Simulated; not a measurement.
**Stack of 1T-HgClBr under 1T-NiS2, shifted by two thirds of the diagonal in a perpendicular field**

Wanted: the out-of-plane response of the stack of 1T-HgClBr under 1T-NiS2, shifted by two thirds of the diagonal. A positive field points along +c.

Method: plane-wave DFT, PBE-D3(BJ), built-in PAW.

Most raw output is cut from this account.

### Step 1. The structure

The cell holds 6 atoms: 1 Br, 1 Hg, 1 Cl, 2 S and 1 Ni. Its edges and angles: a = 3.334 Å, b = 3.334 Å, c = 46.814 Å, α = 90.0°, β = 90.0°, γ = 120.0°. Regions: layer 1: 1T-HgClBr, 3 atoms (1 Br, 1 Hg and 1 Cl); layer 2: 1T-NiS2, 3 atoms (2 S and 1 Ni). Vacuum lies along c.

### Step 2. Relaxation

The starting cell is a guess, so the in-plane lattice and the atoms are relaxed first, with the slab cut off from its images along the normal.

Contents of input.yaml:

```yaml
crystal:
  lattice:
    - [3.334382, 0.0, 0.0]
    - [-1.667191, 2.8876595179, 0.0]
    - [0.0, 0.0, 46.8137931044]
  atoms:
    - { symbol: Br, position: [0.6666666667, 0.3333333333, 0.4154758397] }
    - { symbol: Hg, position: [0.0, 0.0, 0.4489065185] }
    - { symbol: Cl, position: [0.3333333333, 0.6666666667, 0.4758507886] }
    - { symbol: S, position: [0.3333333333, 0.6666666667, 0.541002527] }
    - { symbol: Ni, position: [0.6666666667, 0.3333333333, 0.5627633436] }
    - { symbol: S, position: [0.0, 0.0, 0.5845241603] }
  periodic: [true, true, false]
kpoints:
  mp_grid: { grid: [12, 12, 1] }
hamiltonian:
  xc: pbe
  dispersion: d3bj
scf:
  occupations: { method: fermi_dirac, width: 0.05 }
  convergence: { dr2_threshold: 1.0e-09 }
relax:
  f_tol: 0.004
  max_steps: 90
  cell: {}
output:
  write_potential: true
  write_density: true
  volumetric_format: npy
```

Launch:

```
$ dft run input.yaml --threads 4 --pin off --max-ram 6144MiB --backend cpu --events-out ev --progress --plain --runs-dir out
```

Run time: 61 s. Hardware: 4 threads of Intel Xeon 6975P-C (Granite Rapids), shared host; peak memory 1.1 GiB; 3.9 min of CPU time.

This run has no spin polarisation, although Ni can carry a moment.

Step by step:

```csv
step,energy less that of the first step (eV),largest force component (eV/Å),volume (Å³)
1,0.0000,6.2147,450.75
2,-2.0745,2.8787,462.84
3,-2.9993,1.0652,481.00
4,-3.3237,0.2759,497.58
5,-3.3772,0.1679,506.58
6,-3.3792,0.0757,506.86
7,-3.3799,0.0204,506.90
8,-3.3799,0.0208,506.93
9,-3.3800,0.0007,507.04
10*,-3.3830,0.0015,507.04
```

Relaxation steps marked * repeat the geometry before them on a plane-wave basis chosen anew for their cell, so energy and pressure can jump there.

Forces are held to the 6 operations that the run works with; a distortion that breaks them can't arise in this run.

```csv
cell as run,before,after,change
a (Å),3.334,3.536,+6.1 %
b (Å),3.334,3.536,+6.1 %
```

The atoms that moved most (Å, along periodic axes as changes of fractional coordinates times the final cell, across vacuum about the mean position):

```csv
atom,dx,dy,dz,length
Br1,0.000,0.000,-0.779,0.779
S6,0.000,0.000,0.471,0.471
Hg2,0.000,0.000,-0.454,0.454
Ni5,0.000,0.000,0.406,0.406
S4,0.000,0.000,0.347,0.347
Cl3,0.000,0.000,0.009,0.009
```

Final coordinates:

```xyz
6
Lattice="3.5364 0.0000 0.0000 -1.7682 3.0627 0.0000 0.0000 0.0000 46.8138" Properties=species:S:1:pos:R:3
Br    1.7682    1.0209   18.6708
Hg    0.0000    0.0000   20.5613
Cl    0.0000    2.0418   22.2856
S     0.0000    2.0418   25.6737
Ni    1.7682    1.0209   26.7507
S     0.0000    0.0000   27.8346
```

Numbers from this step:

- energy at zero smearing: -25322.8616 eV

The lattice constant a goes from 3.334 to 3.536 Å.

### Step 3. Atoms held, field 0, start network

A sawtooth potential applies the field, turning back in the middle of the vacuum. With the dipole correction the typed value is the field outside the slab. The induced dipole is small, so the SCF threshold is tight.

The cell differs from the one that the last finished run ended in (c 46.814 → 27.164 Å).

Contents of input.yaml:

```yaml
crystal:
  lattice:
    - [3.5364477221, 0.0, 0.0]
    - [-1.768223861, 3.0626535665, 0.0]
    - [0.0, 0.0, 27.163795439]
  atoms:
    - { symbol: Br, position: [0.6666666667, 0.3333333333, 0.3313233609] }
    - { symbol: Hg, position: [0.0, 0.0, 0.4009185597] }
    - { symbol: Cl, position: [0.3333333333, 0.6666666667, 0.4643969197] }
    - { symbol: S, position: [0.3333333333, 0.6666666667, 0.589126762] }
    - { symbol: Ni, position: [0.6666666667, 0.3333333333, 0.628776183] }
    - { symbol: S, position: [0.0, 0.0, 0.6686766391] }
kpoints:
  mp_grid: { grid: [18, 18, 1] }
  band_path:
    path: [[0, 0, 0], [0.5, 0, 0], [0.33333333, 0.33333333, 0], [0, 0, 0]]
    npoints: 16
hamiltonian:
  xc: pbe
  dispersion: d3bj
scf:
  occupations: { method: fermi_dirac, width: 0.02585 }
  convergence: { dr2_threshold: 1.0e-10 }
efield:
  axis: 3
  dipole_correction: true
  ramp_position: 0.97
  ramp_width: 0.06
  amplitude: 0
output:
  dos: { projected: true, e_range: [-6, 5] }
  bader: true
  write_potential: true
  write_density: true
  volumetric_format: npy
  elf: true
```

Run time: 18 s. Hardware: 4 threads; peak memory 0.93 GiB.

This step gave:

```yaml
dipole_along_the_normal: -0.02342 e·Å
gap_along_the_path: 0.3374 eV
smallest_direct_gap_along_the_path: 0.3762 eV
step_between_the_vacuum_levels: 0.3914 eV
ionisation_energy_upper_face: 5.788 eV
electron_affinity_upper_face: 5.451 eV
ionisation_energy_lower_face: 5.397 eV
gap_the_smaller_of_path_and_mesh: 0.3374 eV
```

Running mean over a fixed 2.7 Å (it still follows the layers) of the planar mean; the ramp of the sawtooth is left out. Electron's electrostatic potential energy less the Fermi level against z:

```csv
z (Å),electron's electrostatic potential energy less the Fermi level (eV)
3.5,5.22
4.0,5.22
4.5,5.22
5.0,5.22
5.5,5.22
6.0,5.19
6.5,5.08
7.0,4.48
7.5,2.34
8.0,-0.524
8.5,-2.33
9.0,-3.85
9.5,-6.24
10.0,-7.56
10.5,-6.56
11.0,-5.84
11.5,-6.50
12.0,-5.45
12.5,-2.78
13.0,-0.521
13.5,0.879
14.0,2.40
14.5,2.51
15.0,0.861
15.5,-1.74
16.0,-4.58
16.5,-6.95
17.0,-8.00
17.5,-7.48
18.0,-5.41
18.5,-2.61
19.0,0.182
19.5,2.59
20.0,4.52
20.5,5.38
21.0,5.56
21.5,5.60
22.0,5.61
22.5,5.61
23.0,5.61
23.5,5.61
24.0,5.61
```

The density of states has structure finer than the step of the table below, so its rows give means over 0.2 eV, whole bins alone (the curve runs from -6 to 2.16 eV). Peaks (eV: height): -5.92: 14.2, -3.08: 15.0, -2.25: 24.9, -2.20: 20.8, -2.06: 11.8, -1.81: 11.6, -1.70: 11.2.

The density of states by energy, zero at the Fermi level of the run, which the smearing sets inside the gap; means over each step:

energy (eV), density of states (states/eV a cell) and a bar:
```
     -5.8        4.2 ########
     -5.6        2.6 #####
     -5.4        2.7 #####
     -5.2        3.8 ########
     -5.0        3.5 #######
     -4.8        4.5 #########
     -4.6        7.0 ##############
     -4.4        7.8 ################
     -4.2        3.4 #######
     -4.0        3.8 ########
     -3.8        5.7 ###########
     -3.6        5.3 ###########
     -3.4        8.0 ################
     -3.2        6.7 ##############
     -3.0        7.2 ##############
     -2.8        4.3 #########
     -2.6        3.3 #######
     -2.4        5.9 ############
     -2.2       14.9 ##############################
     -2.0        7.0 ##############
     -1.8        7.2 ###############
     -1.6        7.3 ###############
     -1.4        6.2 #############
     -1.2        4.2 ########
     -1.0        3.3 #######
     -0.8        1.9 ####
     -0.6        1.3 ###
     -0.4        1.4 ###
     -0.2        1.8 ####
      0.0        0.0 
      0.2        0.5 #
      0.4        1.9 ####
      0.6        4.9 ##########
      0.8        5.9 ############
      1.0        5.1 ##########
      1.2        6.9 ##############
      1.4        4.4 #########
      1.6        0.8 ##
      1.8        0.0
```

Projected DOS per atom over height of the atomic layer and energy from the Fermi level. Layers: Br Hg Cl S Ni S from below.

Values in states/eV, 22 rows by 6 columns, each cell a mean:
```
0.00 0.00 0.00 0.00 0.00 0.00
0.31 0.56 0.26 0.02 0.00 0.01
0.77 1.72 0.68 0.79 0.67 0.78
0.18 0.45 0.16 1.55 1.37 1.57
0.03 0.07 0.02 1.19 1.13 1.18
0.00 0.00 0.00 0.12 0.13 0.12
0.01 0.01 0.01 0.53 0.07 0.53
0.01 0.01 0.01 0.59 0.19 0.58
0.57 0.04 0.07 0.77 0.78 0.80
1.54 0.14 0.30 0.95 1.75 0.89
1.63 0.24 0.54 0.71 3.15 0.91
2.06 0.55 1.67 0.50 5.25 0.48
1.11 0.29 1.46 0.31 1.82 0.30
0.62 0.13 1.84 0.29 1.33 0.28
0.97 0.14 1.23 1.30 3.04 1.39
1.39 0.17 1.87 0.58 1.01 0.63
1.04 0.14 1.45 0.36 0.86 0.39
0.83 0.12 0.73 1.32 1.78 1.25
0.58 0.14 0.44 1.61 1.36 1.52
0.32 0.66 0.50 0.81 0.67 0.78
0.27 0.83 0.51 0.45 0.29 0.43
0.56 1.31 0.69 0.64 0.43 0.61
```
Columns: height of the atomic layer (Å) from 9 to 18.2 (not evenly spaced); rows upwards: energy from the Fermi level (eV) from -5.96 to 2.14.

The electronic bands at the labelled points (eV, zero at the Fermi level of the run, which the smearing sets inside the gap):

```csv
point,band 29,band 30,band 31,band 32,band 33,band 34,band 35,band 36
Γ,-0.93,-0.75,-0.69,-0.69,0.86,1.17,1.17,4.54
halfway,-1.39,-1.35,-1.28,-0.35,0.22,1.19,1.47,5.07
M,-2.07,-1.85,-1.53,-1.50,0.69,0.93,1.29,3.61
halfway,-2.16,-1.99,-1.61,-1.53,0.79,0.83,1.15,4.05
K,-2.24,-2.05,-1.63,-1.58,0.67,0.69,1.28,4.78
halfway,-1.69,-1.60,-1.41,-0.36,0.59,0.67,1.55,5.32
Γ,-0.93,-0.75,-0.69,-0.69,0.86,1.17,1.17,4.54
```

Valence density in the ca plane at fractional y = 0.000, with atoms of Hg and S within 0.2 Å of it. It is the smooth field of the valence electrons, not physical close to the nuclei.

Values in units of 1e0 e/Å³, 5 rows by 16 columns, each cell a mean:
```
0.0 0.0 0.1 0.3 6.3 3.0 0.1 0.0 0.0 0.0 0.1 0.8 0.8 0.1 0.0 0.0
0.0 0.0 0.2 0.3 0.5 0.3 0.2 0.1 0.0 0.2 0.3 0.4 0.3 0.0 0.0 0.0
0.0 0.0 0.4 0.3 0.1 0.2 0.4 0.1 0.0 0.3 0.5 0.3 0.1 0.0 0.0 0.0
0.0 0.0 0.2 0.2 1.2 0.6 0.2 0.1 0.0 0.1 0.2 0.5 0.4 0.1 0.0 0.0
0.0 0.0 0.0 0.4 8.8 4.1 0.1 0.0 0.0 0.0 0.1 0.8 0.8 0.2 0.0 0.0
```
Columns run along c (16.0 Å, from fractional 0.23 to 0.82 of the cell), rows up along a (3.5 Å). Atoms in or near the plane, at fractional coordinates: Hg at (0.40, 0.00), S at (0.67, 0.00).

Electrostatic potential energy in the ca plane at fractional y = 0.000, with atoms of Hg and S within 0.2 Å of it. With pseudopotentials it is smooth inside the atoms' cores, unlike the true potential.

Ten even steps from '0' (-38 eV) to '9' (6 eV), each cell a mean:
```
99999999999999999999986000027999999999999973
99999999999999999999998410268999999999999986
99999999999999999999898876789999999999988888
99999999999999999988889988999889999999888888
99999999999999999988889999998889999999877778
99999999999999999998889888889899999999888888
99999999999999999999998643578999999999999988
99999999999999999999997200048999999999999984
99999999999999999999985000017999999999999972
```
Columns run along c (16.0 Å, from fractional 0.07 to 0.66 of the cell; values clipped at the 3rd and 97th percentile), rows up along a (3.5 Å). Atoms in or near the plane, at fractional coordinates: Hg at (0.40, 0.00).

ELF in the ca plane at fractional y = 0.000, with atoms of Hg and S within 0.2 Å of it. It is the smooth field of the valence electrons, not physical close to the nuclei.

Ten even steps from '0' (0.00) to '9' (0.92), each cell a mean:
```
00000000000000001246654210000000000026843799
00000000000012222234543112100000111114888998
00000000000246775222321256531002455422467765
00000000001478887421112688862014788631122210
00000000002478998521013688862015788731111100
00000000001367886311212477751003677531245432
00000000000124543223432134320001233223688887
00000000000000111245553110000000000015876899
00000000000000001356764210000000000026720699
```
Columns run along c (16.0 Å, from fractional 0.14 to 0.73 of the cell), rows up along a (3.5 Å). Atoms in or near the plane, at fractional coordinates: Hg at (0.40, 0.00), S at (0.67, 0.00).

The gap is 0.34 eV, with the valence edge 5.79 eV and the conduction edge 5.45 eV under the upper vacuum level. Spin-orbit coupling, left out in this run, matters for the bands of elements this heavy.

### Step 4. Single point, field 0.1 V/Å

input.yaml: that of step 3 with these lines changed.

```diff
@@ -26,8 +26,6 @@
   dipole_correction: true
-  ramp_position: 0.97
-  ramp_width: 0.06
-  amplitude: 0
+  ramp_position: 0.954
+  ramp_width: 0.0865
+  amplitude: 0.1
 output:
-  dos: { projected: true, e_range: [-6, 5] }
-  bader: true
   write_potential: true
@@ -35,2 +33 @@
   volumetric_format: npy
-  elf: true
```

Wall time 12 s (4 threads); peak memory 0.95 GiB.

The dipole is 0.0369 e·Å, 0.0603 e·Å from its value without field, and the gap 0.338 eV.

### Step 5. Single point, field -0.1 V/Å

input.yaml: that of step 4 with these lines changed.

```diff
@@ -28,3 +28,3 @@
   ramp_width: 0.0865
-  amplitude: 0.1
+  amplitude: -0.1
 output:
```

Wall time 12 s (4 threads); peak memory 0.94 GiB; 46 s of CPU time.

The dipole is -0.0835 e·Å, -0.0600 e·Å from its value without field, and the gap 0.337 eV.

### Step 6. Single point, field 0.2 V/Å

input.yaml: that of step 5 with these lines changed.

```diff
@@ -28,3 +28,3 @@
   ramp_width: 0.0865
-  amplitude: -0.1
+  amplitude: 0.2
 output:
```

It took 12 s on 4 threads; peak memory 0.94 GiB; 46 s of CPU time.

The dipole is 0.0975 e·Å, 0.121 e·Å from its value without field, and the gap 0.339 eV.

### Step 7. Single point, field -0.2 V/Å

input.yaml: that of step 6 with these lines changed.

```diff
@@ -28,3 +28,3 @@
   ramp_width: 0.0865
-  amplitude: 0.2
+  amplitude: -0.2
 output:
```

It took 12 s on 4 threads; peak memory 0.94 GiB; 46 s of CPU time.

The dipole is -0.143 e·Å, -0.120 e·Å from its value without field, and the gap 0.336 eV.

### Step 8. Atoms held, field 0.35 V/Å

input.yaml: that of step 7 with these lines changed.

```diff
@@ -26,6 +26,8 @@
   dipole_correction: true
-  ramp_position: 0.954
-  ramp_width: 0.0865
-  amplitude: -0.2
+  ramp_position: 0.9324
+  ramp_width: 0.1296
+  amplitude: 0.35
 output:
+  dos: { projected: true, e_range: [-6, 5] }
+  bader: true
   write_potential: true
@@ -33 +35,2 @@
   volumetric_format: npy
+  elf: true
```

The job ended after 19 s (4 threads; peak memory 0.94 GiB).

The dipole is 0.189 e·Å, 0.213 e·Å from its value without field, and the gap 0.341 eV.

### Step 9. Response, atoms held

This step: plane-wave DFT, PBE-D3(BJ), built-in PAW; response to a field along the normal, atoms held.

The dipoles give the slope, and the difference of two potentials shows where the field is screened.

Numbers from this step:

```yaml
equivalent_conductor_thickness_p_eps_0ae: 10.05 Å
distance_between_the_outer_atoms: 9.164 Å
```

Table of dipole of the cell by applied field:

```csv
applied field (V/Å),dipole of the cell (e·Å)
-0.200,-0.143
-0.100,-0.0835
0.000,-0.0234
0.100,0.0369
0.200,0.0975
0.350,0.189
```

Local field over the applied field, running mean. From the potentials at -0.1 and 0.1 V/Å; running mean over 2.5 Å. Local field over applied field against z:

```csv
z (Å),local field over applied field
4.5,0.999
5.0,0.997
5.5,0.992
6.0,0.974
6.5,0.927
7.0,0.823
7.5,0.662
8.0,0.484
8.5,0.309
9.0,0.170
9.5,0.0971
10.0,0.0839
10.5,0.0862
11.0,0.0891
11.5,0.0889
12.0,0.0936
12.5,0.133
13.0,0.206
13.5,0.284
14.0,0.332
14.5,0.332
15.0,0.281
15.5,0.193
16.0,0.103
16.5,0.0446
17.0,0.0317
17.5,0.0515
18.0,0.125
18.5,0.262
19.0,0.433
19.5,0.608
20.0,0.773
20.5,0.894
21.0,0.957
21.5,0.984
22.0,0.994
22.5,0.998
23.0,0.999
```

Electrons, planar mean, per unit field. Induced electron density against z:

```csv
z (Å),induced electron density (e/Å³ per V/Å)
4.5,2.8e-6
5.0,1.0e-5
5.5,3.4e-5
6.0,1.1e-4
6.5,3.4e-4
7.0,9.8e-4
7.5,0.00237
8.0,0.00388
8.5,0.00225
9.0,3.8e-4
9.5,3.6e-4
10.0,-8.0e-4
10.5,-2.9e-4
11.0,3.0e-4
11.5,3.9e-4
12.0,1.4e-4
12.5,-1.9e-4
13.0,-0.00153
13.5,-0.00226
14.0,-7.1e-4
14.5,9.1e-4
15.0,0.00214
15.5,0.00144
16.0,3.9e-4
16.5,4.2e-4
17.0,1.1e-4
17.5,-4.3e-4
18.0,-7.7e-4
18.5,-0.00139
19.0,-0.00353
19.5,-0.00279
20.0,-0.00134
20.5,-5.4e-4
21.0,-2.0e-4
21.5,-7.2e-5
22.0,-2.5e-5
22.5,-8.2e-6
23.0,-2.7e-6
```

The smaller of the gaps on the path and on the k-mesh, counted as 0 under 0.03 eV. Gap against applied field:

```csv
applied field (V/Å),gap (eV)
-0.200,0.336
-0.100,0.337
0.000,0.337
0.100,0.338
0.200,0.339
0.350,0.341
```

By hand: between -0.1 and 0.1 V/Å the dipole changes by 0.1203 e·Å, a slope of 0.6017 e·Å²/V. A perfect conductor of thickness t has p = ε₀AEt, so t = 180.95 × 0.6017 / 10.831 = 10.05 Å (e/ε₀ = 180.95 V·Å, A in Å²).

The induced dipole is that of a conductor 10.05 Å thick.

### Step 10. Varying the input

This step: plane-wave DFT, PBE-D3(BJ), built-in PAW.

A run with a changed input: it repeats the earlier run at 0.1 V/Å with kpoints.mp_grid.grid from [18, 18, 1] to [9, 9, 1].

input.yaml: that of step 8 with these lines changed.

```diff
@@ -13,3 +13,3 @@
 kpoints:
-  mp_grid: { grid: [18, 18, 1] }
+  mp_grid: { grid: [9, 9, 1] }
   band_path:
@@ -26,8 +26,6 @@
   dipole_correction: true
-  ramp_position: 0.9324
-  ramp_width: 0.1296
-  amplitude: 0.35
+  ramp_position: 0.954
+  ramp_width: 0.0865
+  amplitude: 0.1
 output:
-  dos: { projected: true, e_range: [-6, 5] }
-  bader: true
   write_potential: true
@@ -35,2 +33 @@
   volumetric_format: npy
-  elf: true
```

Run time: 6.5 s. Hardware: 4 threads; peak memory 0.77 GiB.

```csv
quantity,this run,earlier run,difference
dipole along the normal (e·Å),0.03679,0.03686,-6.6e-5
gap along the path (eV),0.3368,0.3384,-0.0016
smallest direct gap along the path (eV),0.3748,0.3765,-0.0017
```

Nothing in the table moves by 0.01 in its unit (for the dipole 0.5 % and 5e-5 e·Å). The run took 20 SCF cycles against 16.

The change did no harm here.

### Step 11. A changed input

Another changed input: it repeats the earlier run at 0.1 V/Å with scf.occupations.width from 0.02585 removed and scf.occupations.method from fermi_dirac to tetrahedron_uncorrected.

input.yaml: that of step 10 with these lines changed.

```diff
@@ -13,3 +13,3 @@
 kpoints:
-  mp_grid: { grid: [9, 9, 1] }
+  mp_grid: { grid: [18, 18, 1] }
   band_path:
@@ -21,3 +21,3 @@
 scf:
-  occupations: { method: fermi_dirac, width: 0.02585 }
+  occupations: { method: tetrahedron_uncorrected }
   convergence: { dr2_threshold: 1.0e-10 }
```

The job ended after 11 s (4 threads; peak memory 0.93 GiB).

This step gave:

| Property | Result |
| --- | --- |
| gap on the k-mesh | 0.3645 eV |
| dipole along the normal | 0.03686 e·Å |
| gap along the path | 0.3383 eV |
| smallest direct gap along the path | 0.3765 eV |
| gap, the smaller of path and mesh | 0.3383 eV |

Electronic bands along the path, in eV, zero at the Fermi level:

```csv
point,band 29,band 30,band 31,band 32,band 33,band 34,band 35,band 36
Γ,-0.85,-0.55,-0.49,-0.49,0.95,1.37,1.37,4.51
halfway,-1.21,-1.18,-1.15,-0.15,0.42,1.39,1.56,5.10
M,-1.95,-1.65,-1.41,-1.34,0.82,1.10,1.50,3.70
halfway,-2.00,-1.89,-1.40,-1.34,0.99,1.02,1.26,4.15
K,-2.04,-1.96,-1.43,-1.38,0.87,0.90,1.38,4.87
halfway,-1.60,-1.40,-1.21,-0.15,0.79,0.87,1.64,5.35
Γ,-0.85,-0.55,-0.49,-0.49,0.95,1.37,1.37,4.51
```

```csv
quantity,this run,earlier run,difference
dipole along the normal (e·Å),0.03686,0.03686,-4.7e-7
gap along the path (eV),0.3383,0.3384,-2.8e-5
smallest direct gap along the path (eV),0.3765,0.3765,-2.7e-5
```

Nothing in the table moves by 0.01 in its unit (for the dipole 0.5 % and 5e-5 e·Å).

### Step 12. Outcome

| Quantity | Value |
| --- | --- |
| gap without field | 0.337 eV |
| ionisation energy, upper face | 5.79 eV |
| electron affinity, upper face | 5.45 eV |
| step between the vacuum levels | 0.391 eV |
| equivalent conductor thickness, atoms held | 10.1 Å |

In words: The induced dipole equals that of a perfect conductor 10.05 Å thick, while the outer atoms lie 9.16 Å apart; an out-of-plane ε follows only once a thickness t is chosen, by 1 − 1/ε = 10.05 Å / t. The two faces differ: the vacuum level above lies 0.39 eV higher than the one below. The gap stays within 0.01 eV of 0.34 eV over the fields run, up to 0.35 V/Å in size. Semilocal functionals give gaps that are too small, and excitons are not included. The main runs have no spin polarisation; a magnetic state could lie lower and would change these results. Spin-orbit coupling is left out, which matters for the bands of elements this heavy.

[Logs are printed without paths, hosts, clocks, repeated set-up lines and the standing remarks that a program may print on its own settings, such as how far it seeks lower states.]

[Hosts, paths, dates, database ids (printed as entryN), source tags and the programs' standing remarks are cut or masked in the printed files.]

[Maps of the electrostatic potential energy from the program leave out the sawtooth potential of an applied field or a dipole correction, so their vacuum need not be flat; planar profiles and work functions include it.]
